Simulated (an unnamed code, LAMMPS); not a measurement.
# Liquid aqueous FeCl2 at 298 K (168 atoms) in motion, part 2 of 2

Aim: follow liquid aqueous FeCl2 at 298 K (168 atoms) for a short time with forces from DFT, then look at structure and electrons in the last frame.

unnamed code; Kohn-Sham DFT, RPBE, PAW (set soft_2), plane waves.

The cell: 55 O, 110 H, 1 Fe and 2 Cl. The network of contacts between molecules at the start is that of the classical potential that made the cell. The functional has no dispersion term. The density was typed from a rule of thumb and may lie off the real one at this temperature. Without a Hubbard term or exact exchange, open shells on Fe are likely too delocalised.

So far, density (g/cm³): step 5 (distances and neighbours late in the run) 1.10.

**6. Single point at the last frame**

The last frame is solved once more, with the analyses that the dynamics left out.

The input, input.yaml:

```yaml
crystal:
  lattice:
    - [11.8865, 0.0, 0.0]
    - [0.0, 11.8865, 0.0]
    - [0.0, 0.0, 11.8865]
  atoms:
    - { symbol: O, position: [0.91614, 0.62134, 0.70409] }
    - { symbol: H, position: [0.92853, 0.68638, 0.75137] }
    - { symbol: H, position: [0.85295, 0.58422, 0.74071] }
    - { symbol: O, position: [0.26645, 0.83828, 0.40835] }
    - { symbol: H, position: [0.24243, 0.8232, 0.48595] }
    - { symbol: H, position: [0.24266, 0.77638, 0.35959] }
    - { symbol: O, position: [0.47912, 0.17549, 0.2694] }
    - { symbol: H, position: [0.50609, 0.21187, 0.33964] }
    - { symbol: H, position: [0.4017, 0.19828, 0.25417] }
    - { symbol: O, position: [0.91646, 0.28183, 0.89265] }
    - { symbol: H, position: [0.96224, 0.3433, 0.85523] }
    - { symbol: H, position: [0.95194, 0.21287, 0.87788] }
    - { symbol: O, position: [0.42294, 0.07045, 0.85531] }
    - { symbol: H, position: [0.41082, 0.15009, 0.84826] }
    - { symbol: H, position: [0.41686, 0.03676, 0.78245] }
    - { symbol: O, position: [0.64471, 0.11363, 0.91941] }
    - { symbol: H, position: [0.70245, 0.06763, 0.87566] }
    - { symbol: H, position: [0.56956, 0.09386, 0.89488] }
    - { symbol: O, position: [0.30316, 0.32877, 0.18995] }
    - { symbol: H, position: [0.36162, 0.37245, 0.14157] }
    - { symbol: H, position: [0.26563, 0.38434, 0.2313] }
    - { symbol: O, position: [0.69692, 0.31892, 0.82345] }
    - { symbol: H, position: [0.64645, 0.2588, 0.84103] }
    - { symbol: H, position: [0.77089, 0.28162, 0.81676] }
    - { symbol: O, position: [0.94534, 0.05059, 0.08589] }
    - { symbol: H, position: [0.87991, 0.00269, 0.10647] }
    - { symbol: H, position: [0.95726, 0.05733, 0.00634] }
    - { symbol: O, position: [0.65848, 0.99453, 0.6319] }
    - { symbol: H, position: [0.68676, 0.93914, 0.68615] }
    - { symbol: H, position: [0.71992, 0.03874, 0.59842] }
    - { symbol: O, position: [0.63651, 0.80725, 0.40077] }
    - { symbol: H, position: [0.70519, 0.82644, 0.44391] }
    [... 130 atom lines left out ...]
    - { symbol: O, position: [0.30597, 0.42585, 0.51986] }
    - { symbol: H, position: [0.35074, 0.44254, 0.44749] }
    - { symbol: H, position: [0.35124, 0.42433, 0.58624] }
    - { symbol: Fe, position: [0.06327, 0.0699, 0.23463], spin: 4.0 }
    - { symbol: Cl, position: [0.05642, 0.06686, 0.86881] }
    - { symbol: Cl, position: [0.1701, 0.66719, 0.21164] }
magnetization:
  spin_polarized: true
kpoints:
  mp_grid: { grid: [1, 1, 1] }
hamiltonian:
  xc: rpbe
scf:
  occupations: { method: fermi_dirac, width: 0.05 }
  lower_state_search: "off"
output:
  forces: true
  stress: true
  populations: intrinsic
  dos:
    method: { smearing: { sigma: 0.08 } }
    de: 0.1
    projected: { site_lists: { Cl: [Cl], Fe: [Fe], H: [H], O: [O] } }
  eigenvalues: true
  write_density: true
  write_potential: true
  volumetric_format: npy
```

Command:

```bash
$ dft run input.yaml --threads 8 --pin off --max-ram 15872MiB --backend cpu --events-out ev --progress --plain --runs-dir out
```

Wall time 51 s (8 threads of Arm Neoverse V2, shared host); peak memory 3.7 GiB; 6.5 min of CPU time.

The program notes that the exchange-correlation potential is rough where the density is thin.

Numbers from this run:

| Quantity | Value |
| --- | --- |
| free energy | -39741.1431 eV |
| free energy per atom | -236.5544 eV/atom |
| SCF cycles | 23 |
| pressure | 2.071 GPa |
| r.m.s. force component | 0.7893 eV/Å |
| longest force | 3.933 eV/Å |
| Fermi energy | 1.238 eV |
| gap (highest filled to lowest empty level) | 0.6119 eV |
| total moment | 4 μB |
| absolute moment | 4.057 μB |

Neighbours are counted within 1.21 Å (H-O), 2.63 Å (O-Fe), the cutoffs taken from the dynamics.

Length of the force by element and coordination:

```tsv
element	coordination	atoms	mean length of the force (eV/Å)	spread	least	most
Cl	all	2	0.538	0.0612	0.477	0.599
Fe	all	1	1.34	0	1.34	1.34
H	all	110	0.989	0.564	0.181	2.46
O	all	55	1.52	0.87	0.155	3.93
O	2	49	1.56	0.876	0.155	3.93
O	3	6	1.23	0.761	0.319	2.50
```

Intrinsic-atomic-orbital charges by element and coordination:

```tsv
element	coordination	atoms	mean charge (e)	spread	least	most
Cl	all	2	-0.558	0.0149	-0.573	-0.543
Fe	all	1	1.31	0	1.31	1.31
H	all	110	0.383	0.0121	0.355	0.413
O	all	55	-0.770	0.0267	-0.830	-0.707
O	2	49	-0.766	0.0254	-0.830	-0.707
O	3	6	-0.802	0.0118	-0.821	-0.785
```

Magnetic moments by element and coordination:

```tsv
element	coordination	atoms	mean moment (μB)	spread	least	most
Cl	all	2	6.0e-4	1.0e-4	4.0e-4	7.0e-4
Fe	all	1	3.37	0	3.37	3.37
H	all	110	1.0e-4	3.0e-4	0	0.0014
O	all	55	0.0016	0.0046	0	0.0208
O	2	49	0	1.0e-4	0	4.0e-4
O	3	6	0.0142	0.0042	0.0095	0.0208
```

Density of states as counts of states in windows of 1 eV (from the Fermi level), total and the larger projections:

```tsv
from (eV)	to (eV)	total up	total down	O p	H s	O s
-18	-16	0.0	0.0	0.0	0.0	0.0
-16	-15	2.0	2.0	0.0	0.2	0.0
-15	-12	0.0	0.0	0.0	0.0	0.0
-12	-11	1.2	1.2	1.7	0.7	0.0
-11	-10	25.7	25.6	35.3	14.8	0.1
-10	-9	27.9	28.0	38.9	15.8	0.1
-9	-8	1.5	1.2	2.0	0.4	0.2
-8	-7	11.1	11.0	16.9	2.2	2.2
-7	-6	23.8	24.0	38.5	3.4	4.5
-6	-5	18.3	17.6	31.0	1.3	2.6
-5	-4	35.9	35.8	67.7	0.5	0.5
-4	-3	26.9	26.1	41.9	0.3	0.1
-3	-2	3.6	0.6	1.9	0.0	0.1
-2	-1	0.1	0.0	0.0	0.0	0.0
-1	0	0.0	1.0	0.0	0.0	0.0
0	1	0.0	2.0	0.1	0.0	0.0
1	2	1.0	3.0	0.2	1.3	0.5
2	3	5.3	5.2	0.8	6.1	1.8
3	4	7.9	7.4	1.3	8.0	2.1
4	5	12.2	12.2	2.0	11.8	2.7
```

The curve was stored every 0.10 eV, coarse against its broadening of 0.08 eV, so these counts are rough.

Between -26 and -18 eV lie 110 more states.

The levels nearest the highest filled one (over half full), pooled over k-points and spins:

```tsv
level less the highest filled one (eV)	occupation
-2.68	1
-2.66	1
-2.17	1
-1.93	1
-1.77	1
0	0.998
0.612	0.002
0.705	0
1.53	0
1.64	0
1.65	0
2.02	0
```

Spin density in the ac plane at fractional y = 0.057, with atoms of O and H and Fe and Cl within 0.2 Å of it.

Values in e/Å³, 13 rows by 16 columns, each cell a mean:
```
0.0 0.0 0.0 0.0 0.0 0.0 0.0 0.0 0.0 0.0 0.0 0.0 0.0 0.0 0.0 0.0
0.0 0.0 0.0 0.0 0.0 0.0 0.0 0.0 0.0 0.0 0.0 0.0 0.0 0.0 0.0 0.0
0.0 0.0 0.0 0.0 0.0 0.0 0.0 0.0 0.0 0.0 0.0 0.0 0.0 0.0 0.0 0.0
0.0 0.0 0.0 0.0 0.0 0.0 0.0 0.0 0.0 0.0 0.0 0.0 0.0 0.0 0.0 0.0
0.0 0.0 0.0 0.0 0.0 0.0 0.0 0.0 0.0 0.0 0.0 0.0 0.0 0.0 0.0 0.0
0.0 0.0 0.0 0.0 0.0 0.0 0.0 0.0 0.0 0.0 0.0 0.0 0.0 0.0 0.0 0.0
0.0 0.0 0.0 0.0 0.0 0.0 0.0 0.0 0.0 0.0 0.0 0.0 0.0 0.0 0.0 0.0
0.0 0.0 0.0 0.0 0.0 0.0 0.0 0.0 0.0 0.0 0.0 0.0 0.0 0.0 0.0 0.0
0.1 0.1 0.0 0.0 0.0 0.0 0.0 0.0 0.0 0.0 0.0 0.0 0.0 0.0 0.0 0.0
1.3 2.3 0.1 0.0 0.0 0.0 0.0 0.0 0.0 0.0 0.0 0.0 0.0 0.0 0.0 0.0
0.8 1.1 0.0 0.0 0.0 0.0 0.0 0.0 0.0 0.0 0.0 0.0 0.0 0.0 0.0 0.0
0.0 0.0 0.0 0.0 0.0 0.0 0.0 0.0 0.0 0.0 0.0 0.0 0.0 0.0 0.0 0.0
0.0 0.0 0.0 0.0 0.0 0.0 0.0 0.0 0.0 0.0 0.0 0.0 0.0 0.0 0.0 0.0
```
Columns run along a (11.9 Å), rows up along c (11.9 Å). Atoms in or near the plane, at fractional coordinates: O at (0.42, 0.86), H at (0.70, 0.88), O at (0.95, 0.09), H at (0.96, 0.01), H at (0.46, 0.35), H at (0.92, 0.58), O at (0.20, 0.35), Fe at (0.06, 0.23), Cl at (0.06, 0.87).

Valence density in the ac plane at fractional y = 0.057, with atoms of O and H and Fe and Cl within 0.2 Å of it. It is the smooth field of the valence electrons, not physical close to the nuclei.

Ten steps, logarithmic in the rise over the least value, from '0' (0 e/Å³) to '9' (20 e/Å³), each cell a mean:
```
111100000000000000012221000000122
344321000000122210123432100000012
444431000001466521123343200000012
444431000001477631011122100000012
334320000001355410000000000000001
111100000000123100000000000000000
011000000000011000000000000000000
012100000000122110001221000011000
122210000000133311012333211233210
122210000000123210001233312355431
011100000000011100000011101233321
000000000000000000000000000011100
000000000000000000000000000000000
000012321000001110000000000000000
000125663100012321000000000000000
000136774100012320000000000000000
134324542100001110000000000000001
489731110000000000000000000000001
589841000000000000000001000000001
256420000000000000000011100000111
211000000000000000000011100012454
310000100000000000000000000014676
310000000000000000000000000013565
200000000000000000000000000001344
```
Columns run along a (11.9 Å), rows up along c (11.9 Å). Atoms in or near the plane, at fractional coordinates: O at (0.42, 0.86), H at (0.70, 0.88), O at (0.95, 0.09), H at (0.96, 0.01), H at (0.46, 0.35), H at (0.92, 0.58), O at (0.20, 0.35), Fe at (0.06, 0.23), Cl at (0.06, 0.87).

Mean intrinsic-atomic-orbital charges: Cl -0.56, Fe +1.31, H +0.38, O -0.77 e. The cell holds a total moment of 4.00 μB.

The surroundings of O49, which bears the longest force, nearest first, numbered as they follow in the input and with coordinates relative to it.

```tsv
atom	x	y	z	distance (Å)	bonds	intrinsic-atomic-orbital charge (e)	moment (μB)	Fx	Fy	Fz (eV/Å)
O49	0.00	0.00	0.00	0.00	2	-0.76	0.00	-1.62	1.12	3.40
H51	-0.13	-0.16	-0.92	0.94	1	0.38	0.00	-0.54	-0.48	-2.00
H50	-0.93	0.26	0.40	1.05	1	0.37	0.00	1.86	-0.68	-0.81
H53	1.20	1.38	-0.16	1.83	1	0.39	0.00	-0.63	-0.75	0.31
H128	0.24	-1.75	0.59	1.86	1	0.39	0.00	0.11	-0.06	-0.31
O16	-0.41	-0.62	-2.54	2.65	2	-0.75	0.00	1.95	-0.33	-0.68
O127	0.81	-2.56	0.55	2.74	2	-0.75	0.00	0.93	0.90	0.12
O52	1.67	2.13	-0.53	2.76	2	-0.75	0.00	0.77	0.69	-0.17
O7	-2.38	0.11	1.62	2.88	2	-0.76	0.00	0.14	-0.30	0.03
H54	2.06	1.81	-1.38	3.07	1	0.39	0.00	-0.06	0.11	-0.18
H26	2.38	-1.94	-0.32	3.09	1	0.38	0.00	0.34	0.42	-0.68
```

The column of bonds counts only the pairs H-O within 1.21 Å, O-Fe within 2.63 Å; other neighbours, such as metal atoms beside each other in a compound, aren't counted, and periodic images can show an atom twice.

**7. Results**

* mean temperature, second half: 327.1 K
* temperature swing, second half: 19.93 K
* slope of the conserved energy against time, by least squares: 0.0813 meV/atom/ps
* free energy per atom: -236.5544 eV/atom
* pressure: 2.071 GPa
* r.m.s. force component: 0.7893 eV/Å
* gap (highest filled to lowest empty level): 0.6119 eV
* wall time of the 3 DFT runs: 44 min

What this shows: Over the second half of 60 fs the temperature averages 327 K with swings of 20 K r.m.s. The conserved energy stays within 0.24 meV/atom, peak to peak. The run spans 0.06 ps, too short for its means to be equilibrium values. Counting bonds as in the table, all Fe atoms have 6, all H atoms have 1 and 89 % of O atoms have 2 bonded neighbours. The 55 water molecules hold 3.27 hydrogen bonds each to other water on average, with a mean O–O distance of 2.82 Å. Between filled and empty levels lie 0.612 eV (at Γ alone); a semilocal functional tends to put such gaps too low. In a disordered cell it changes from sample to sample and from frame to frame. The cell holds a total moment of 4.00 μB.

Caveats: In the spin-polarised runs the search for a state of lower energy was switched off. The network of contacts between molecules at the start is that of the classical potential that made the cell; DFT moved the atoms only locally, and no bond changed. The run was spin polarised, started with a moment on one atom, ending at 4.0 μB in the cell; that starting order needn't be the real material's, and it bears on forces, charges and levels. With open d shells in the cell, the gap can be one between d levels of these ions, not the gap of the host. The pressure of 2.1 GPa is that of one thermal frame at a volume set beforehand, without the kinetic term and with the strain of bonds inside molecules.

Calculation beside experiment:

```tsv
quantity	measured	this cell	difference	method of the measurement
number of O about Fe	5	6	+20.0 %	EXAFS
```

The cell differs from the measured neighbour counts by up to 20.0 %. The network comes from the model that made the cell; DFT moved the atoms only locally, and no bond changed. Our coordination numbers hang on a cutoff, and experiments count neighbours in their own ways.

[Logs are printed without paths, hosts, clocks, repeated set-up lines and the standing remarks that a program may print on its own settings, such as how far it seeks lower states.]

[Hosts, paths, dates, database ids (printed as entryN), source tags and the programs' standing remarks are cut or masked in the printed files.]
